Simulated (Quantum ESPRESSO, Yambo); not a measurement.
# MoSeS (2H monolayer (Janus)): Bethe-Salpeter spectra with Yambo, part 3 of 3

Aim: the absorption spectrum of MoSeS (2H monolayer (Janus)) with electron-hole interaction, and what each part of the kernel does.

Quantum ESPRESSO 7.5 and Yambo 5.3.0; PBE and many-body steps on it, plane waves. Known limits of the many-body steps: not at the basis limit; bindings not settled in the k mesh.

So far. Step 8 (Finite momentum (q 3)): The lowest state lies at 1.964 eV.

### Step 10. Solver that the build lacks

Level of this step: Bethe-Salpeter equation on PBE with a scissors shift with spin-orbit coupling, plane waves, norm-conserving pseudopotentials (Yambo).

Input file bse7.in:

```
optics
bss
bse
em1s
dipoles
rim_cut
rim_w
RandQpts= 3000000
RandGvec= 100 RL
CUTGeo= "slab z"
RandGvecW= 9 RL
Chimod= "HARTREE"
BSKmod= "SEX"
BSEmod= "resonant"
BSSmod= "s"
BSENGexx= 30 Ry
BSENGBlk= 5 Ry
% BSEQptR
 1 | 1 |
%
% BSEBands
 41 | 48 |
%
% BEnRange
 0 | 5 | eV
%
% BDmRange
 0.1 | 0.1 | eV
%
BEnSteps= 101
% BLongDir
 1 | 0 | 0 |
%
% BndsRnXs
 1 | 70 |
%
NGsBlkXs= 5 Ry
% LongDrXs
 1 | 1 | 0 |
%
% KfnQP_E
 0.86 | 1.0 | 1.0 |
%
WRbsWF
```

Command:

```bash
OMP_NUM_THREADS=4 mpirun -n 2 yambo -F bse7.in -J bse7,bse2_W -C bse7 > bse7.log
```

The program printed:

```text
 Yambo, version 5.3.0

 [02] CORE Variables Setup
 =========================

  [... cell, symmetries and grids as in the set-up ...]

  [02.05] Energies & Occupations
  ==============================

  [X] === General ===
  [X] Electronic Temperature                        :  0.000000  0.000000 [eV K]
  [X] Bosonic    Temperature                        :  0.000000  0.000000 [eV K]
  [X] Finite Temperature mode                       : no
  [X] El. density                                   :  0.30025E+24 [cm-3]
  [X] Fermi Level                                   :  1.234250 [eV]

  [X] === Gaps and Widths ===
  [X] Conduction Band Min                           :  1.471802 [eV]
  [X] Valence Band Max                              :  0.000000 [eV]
  [X] Filled Bands                                  :   44
  [X] Empty Bands                                   :   45  102
  [X] Direct Gap                                    :  1.471802 [eV]
  [X] Direct Gap localized at k                     :  12
  [X] Indirect Gap                                  :  1.471802 [eV]
  [X] Indirect Gap between kpts                     :  12  12
  [X] Last valence band width                       :  0.950794 [eV]
  [X] 1st conduction band width                     :  1.188953 [eV]

 [03] Transferred momenta grid and indexing
 ==========================================

 IBZ Q-points                                      :  12
 BZ  Q-points                                      :   81

 K/Q-points units:
 rlu = crystal or reduced units; cc = cartesian coordinates; iku = interal k-units

 Q [ 1]         [rlu]:  0.000000  0.000000  0.000000
 Q [ 2]         [rlu]: -0.37248E-18  0.11111       0.0000
 Q [ 3]         [rlu]: -0.74497E-18  0.22222       0.0000
[...]
[K+QP] Fermi Level                                :  0.000000 [eV]

  [K+QP] === Gaps and Widths ===
  [K+QP] Conduction Band Min                        :  2.331802 [eV]
  [K+QP] Valence Band Max                           :  0.000000 [eV]
  [K+QP] Filled Bands                               :   44
  [K+QP] Empty Bands                                :   45  102
  [K+QP] Direct Gap                                 :  2.331802 [eV]
  [K+QP] Direct Gap localized at k                  :  12
  [K+QP] Indirect Gap                               :  2.331802 [eV]
  [K+QP] Indirect Gap between kpts                  :  12  12
  [K+QP] Last valence band width                    :  0.950794 [eV]
  [K+QP] 1st conduction band width                  :  1.188953 [eV]

  [coarse-grid] Minimum Bare Gap        [ev]:  1.471802
  [coarse-grid] Minimum Gap Correction  [ev]:  0.860000

  Eqp @ K [ 1]
  -207.7278 -207.7278 -151.2053 -151.2053 -145.3528 -145.3528 -145.3150 -145.3150
  -60.88832 -60.88832 -48.01103 -48.01103 -47.96461 -47.96461 -47.12701 -47.12701
  -47.08732 -47.08732 -47.06729 -47.06729 -36.63326 -36.63326 -34.19623 -34.19623
[...]
Eqp @ K [ 2]
[...]
Eqp @ K [ 3]
[...]
Eqp @ K [ 8]
[...]
Eqp @ K [ 9]
[...]
[... 29 further rows ...]
   12.88060  12.90095  12.96395  13.02240  13.30627  13.32332  13.86393  13.86503
   13.89343  13.94676  14.45931  14.46988  14.74202  14.78663  14.79614  14.84782

 [07] Dipoles
 ============

  [07.01] Setup: observables and procedures
  =========================================

  [WARNING] [r,Vnl^pseudo] included in position and velocity dipoles.

  [WARNING] In case H contains other non local terms, these are neglected

 [08] Static Dielectric Matrix
 =============================

    [09.01.05.03] Main kernel loop
    ==============================

    [09.01.05.04] Wave-Function Phases
    ==================================

    [BSE] WF phases found       :  83.33333 [o/o]

   [09.01.06] BSE solver(s) @q1
   ============================

 [12] Game Over & Game summary
```

The run ended normally, though the input holds a fault or crude settings.

The fault put into this input: solver that the build lacks.

### Step 11. Empty states on the mesh, 12×12×1 mesh, 60 bands

This step: Quantum ESPRESSO 7.5; DFT, PBE with spin-orbit coupling, plane waves, norm-conserving pseudopotentials.

Input file pw.in:

```
&control
  calculation = 'nscf'
  prefix = 'x'
  outdir = 'o'
  pseudo_dir = 'pseudo'
/
&system
  ibrav = 0
  nat = 3
  ntyp = 3
  ecutwfc = 104.0
  nbnd = 60
  force_symmorphic = .true.
  noncolin = .true.
  lspinorb = .true.
/
&electrons
  conv_thr = 1e-9
  electron_maxstep = 80
  diago_full_acc = .true.
  diago_thr_init = 5e-6
/
ATOMIC_SPECIES
  Mo 95.95 Mo.upf
  S 32.06 S.upf
  Se 78.971 Se.upf
CELL_PARAMETERS angstrom
  3.2520935078 0.0000000001 0.0000000000
  -1.6260467539 2.8163955932 0.0000000000
  0.0000000000 0.0000000000 16.0000000000
ATOMIC_POSITIONS crystal
  Mo 0.3333333333 0.6666666667 0.5036921170
  S 0.6666666667 0.3333333333 0.5991880264
  Se 0.6666666667 0.3333333333 0.3971198566
K_POINTS automatic
  12 12 1 0 0 0
```

Command:

```bash
OMP_NUM_THREADS=1 mpirun -n 8 pw.x -nk 4 -in pw.in > pw.out
```

The program printed:

```text
[banner, memory and clock lines left out]
Program PWSCF v.7.5 starts

     Atomic positions and unit cell read from directory:
     o/x.save/

     Message from routine setup:
     using ibrav=0 with symmetry is DISCOURAGED, use correct ibrav instead

     bravais-lattice index     =            0
     lattice parameter (alat)  =       6.1456  a.u.
     unit-cell volume          =     988.9476 (a.u.)^3
     number of atoms/cell      =            3
     number of atomic types    =            3
     number of electrons       =        44.00
[...]
7.3243   7.3345   8.1069   8.1205

          k =-0.0000 0.1925 0.0000 ( 17639 PWs)   bands (ev):

  -206.4936-206.4936-149.9711-149.9711-144.1186-144.1186-144.0808-144.0808
[...]
-0.0097   0.0956   0.9054   0.9261   3.2716   3.2800   3.6714   3.7376
     3.7965   3.8222   4.5157   4.5171   6.3154   6.3247   7.0245   7.0275
     7.8581   7.8601   8.9508   8.9759

          k =-0.0000 0.2887 0.0000 ( 17659 PWs)   bands (ev):

     [... further k-points ...]

     highest occupied, lowest unoccupied level (ev):     1.2342    2.7061

     XML data file, pseudopotentials, collected wavefunctions
```

The job ended after 30 s (8 MPI ranks; peak memory 1.4 GiB; 4 min of CPU time).

This step gave:

```yaml
gap: 1.472 eV
k_of_the_valence_top: 0.3333, 0.3333, 0
k_of_the_conduction_bottom: 0.3333, 0.3333, 0
least_direct_gap: 1.472 eV
k_points_computed: 19
lowest_point_of_the_top_converged_band_above_the_valence_top: 6.610 eV
```

On this mesh the gap is 1.472 eV.

### Step 12. Conversion and set-up

This step: Yambo 5.3.0; conversion and set-up on PBE with spin-orbit coupling, plane waves, norm-conserving pseudopotentials.

Command:

```bash
(cd o/x.save; p2y > p2y.log; mv SAVE ../..); yambo > setup.log
```

The program printed:

```text
 Yambo, version 5.3.0

 [02] CORE Variables Setup
 =========================

  [02.01] Unit cells
  ==================

  Cell kind             :  HCP
  Atoms in the cell     :  Mo  S  Se
  number of Mo atoms    :  1
  number of S  atoms    :  1
  number of Se atoms    :  1

  List of atomic masses
  Mass of Mo    :  95.95000
  Mass of S     :  32.06000
  Mass of Se    :  78.97100

  List of atomic coordinates    : [cc]
  Mo1       : -0.30728E-09   3.5481       15.229      order 1
  S1       :   3.07278   1.77407  18.11682  order 2
[...]
rlu = crystal or reduced units; cc = cartesian coordinates; iku = interal k-units

 Q [ 1]         [rlu]:  0.000000  0.000000  0.000000
 Q [ 2]         [rlu]: -0.27936E-18  0.83333E-01   0.0000
 Q [ 3]         [rlu]: -0.55873E-18  0.16667       0.0000
[...]
Q [ 8]         [rlu]:  0.083333  0.083333  0.000000
 Q [ 9]         [rlu]:  0.083333  0.166667  0.000000
 Q [10]         [rlu]:  0.083333  0.250000  0.000000
     [... 7 further rows ...]
 Q [18]         [rlu]:  0.250000  0.333333  0.000000
 Q [19]         [rlu]:  0.333333  0.333333  0.000000

  [03.01] X indexes
  =================

   [03.01.01] Sigma indexes
   ========================

 [06] Game Over & Game summary
```

### Step 13. k mesh (12×12×1)

This step: Bethe-Salpeter equation on PBE with a scissors shift with spin-orbit coupling, plane waves, norm-conserving pseudopotentials.

Input file bse8.in:

```
optics
bss
bse
em1s
dipoles
rim_cut
rim_w
RandQpts= 3000000
RandGvec= 100 RL
CUTGeo= "slab z"
RandGvecW= 9 RL
Chimod= "HARTREE"
BSKmod= "SEX"
BSEmod= "resonant"
BSSmod= "d"
BSENGexx= 30 Ry
BSENGBlk= 4 Ry
% BSEQptR
 1 | 1 |
%
% BSEBands
 39 | 50 |
%
% BEnRange
 0 | 5 | eV
%
% BDmRange
 0.1 | 0.1 | eV
%
BEnSteps= 101
% BLongDir
 1 | 0 | 0 |
%
% BndsRnXs
 1 | 60 |
%
NGsBlkXs= 4 Ry
% LongDrXs
 1 | 1 | 0 |
%
% KfnQP_E
 0.86 | 1.0 | 1.0 |
%
WRbsWF
```

Command:

```bash
OMP_NUM_THREADS=4 mpirun -n 2 yambo -F bse8.in -J bse8 -C bse8 > bse8.log
```

The program printed:

```text
 Yambo, version 5.3.0

 [02] CORE Variables Setup
 =========================

  [... cell, symmetries and grids as in the set-up ...]

  [02.05] Energies & Occupations
  ==============================

  [X] === General ===
  [X] Electronic Temperature                        :  0.000000  0.000000 [eV K]
  [X] Bosonic    Temperature                        :  0.000000  0.000000 [eV K]
  [X] Finite Temperature mode                       : no
  [X] El. density                                   :  0.30025E+24 [cm-3]
[...]
< -Wc [G = 5,G`=0] >-0.271352E-5  0.00000 * < -Wc [G = 6,G`=0] > 0.601139E-4  0.00000
     < -Wc [G = 7,G`=0] > 0.601139E-4  0.00000 * < -Wc [G = 8,G`=0] >-0.722830E-5  0.00000
     < -Wc [G = 9,G`=0] >-0.722834E-5  0.00000

    [09.01.05.04] Screened interaction header I/O
    =============================================

    [09.01.05.05] Main kernel loop
    ==============================

    [09.01.05.06] Wave-Function Phases
    ==================================

    [BSE] WF phases found       :  85.38012 [o/o]

   [09.01.06] BSE solver(s) @q1
   ============================

   [09.01.07] Diago Solver @q1
   ===========================

 [12] Game Over & Game summary
```

This step gave:

```
transitions in the window                                      : 5184
direct gap of the transition levels                            : 2.332 eV
lowest state                                                   : 1.722 eV
first strong exciton (over a fiftieth of the strongest listed) : 1.725 eV
binding of the lowest state below the direct gap               : 0.6099 eV
```

The lowest state lies at 1.722 eV, 0.610 eV under the direct gap.

The window of bands is narrower than in the first exciton run, so this row is not like for like with it.

### Step 14. The runs together

```
                                   run     mesh  transitions  broadening (eV)  direct gap (eV)  lowest state (eV)  binding (eV)  tallest peak (eV)  height
                              excitons    9×9×1         3888              0.1            2.332              1.661         0.671               2.85    35.0
                   beyond Tamm-Dancoff    9×9×1         1296              0.1            2.332              1.661         0.670               2.85    23.9
                 finite momentum (q 2)    9×9×1         1944              0.1                -              1.876             -                  -       -
                 finite momentum (q 3)    9×9×1         1944              0.1                -              1.964             -               4.45   0.695
RPA with local fields (no direct term)    9×9×1         3888              0.1            2.332                  -             -               3.95    28.1
                      k mesh (12×12×1)  12×12×1         5184              0.1            2.332              1.722         0.610               2.80    32.7
```

### Step 15. Outcome

| Quantity | Value |
| --- | --- |
| excitons | lowest state 1.661 eV (not settled in the k mesh) |
| beyond Tamm-Dancoff | lowest state 1.661 eV (not settled in the k mesh) |
| finite momentum (q 2) | lowest state 1.876 eV (not settled in the k mesh) |
| finite momentum (q 3) | lowest state 1.964 eV (not settled in the k mesh) |
| RPA with local fields (no direct term) | tallest peak 4.0 eV |
| k mesh (12×12×1) | lowest state 1.722 eV (not settled in the k mesh) |

**Reading.** On the 9×9×1 mesh the lowest exciton lies at 1.661 eV, 0.671 eV below the direct gap. Beyond Tamm-Dancoff, against «excitons (9×9×1)»: the lowest state stays within 0.01 eV (keys changed: BSEBands, BSEmod, BEnSteps, BEnRange and the band window). Finite momentum (q 2), against «excitons (9×9×1)»: the lowest state moves by +0.215 eV (keys changed: BSEBands, BSEQptR, BEnSteps, BEnRange and the band window). Finite momentum (q 3), against «excitons (9×9×1)»: the lowest state moves by +0.303 eV (keys changed: BSEBands, BSEQptR, BEnSteps, BEnRange and the band window). RPA with local fields (no direct term), against «excitons (9×9×1)»: the tallest peak goes from 2.85 eV to 3.95 eV (keys changed: BSKmod, BSSmod and BSHayTrs). k mesh (12×12×1), against «excitons (9×9×1)»: the lowest state moves by +0.061 eV (keys changed: BndsRnXs, NGsBlkXs, BSEBands, BSENGBlk, BEnSteps, BEnRange, the mesh and the band window). A rigid shift treats all transitions alike. In the G0W0 table the openings from the upper filled bands to the empty bands at the same k run from +0.76 to +1.35 eV (median +0.89), where the shift is +0.86 eV, so peaks stand off by such differences. Lines within a few meV of each other can be one level split by numerical noise, or distinct levels. Screening is static and electronic alone, and only transitions inside the band window count.

[Paths, hosts, dates, memory and timing lines, banners, echoed tables and standing remarks are left out of the program output.]

[Logs are printed without paths, hosts, clocks, repeated set-up lines and the standing remarks that a program may print on its own settings, such as how far it seeks lower states.]

[Runs of the session that timed out or met a known fault of the program may be left out.]

[Hosts, paths, dates, database ids (printed as entryN), source tags and the programs' standing remarks are cut or masked in the printed files.]
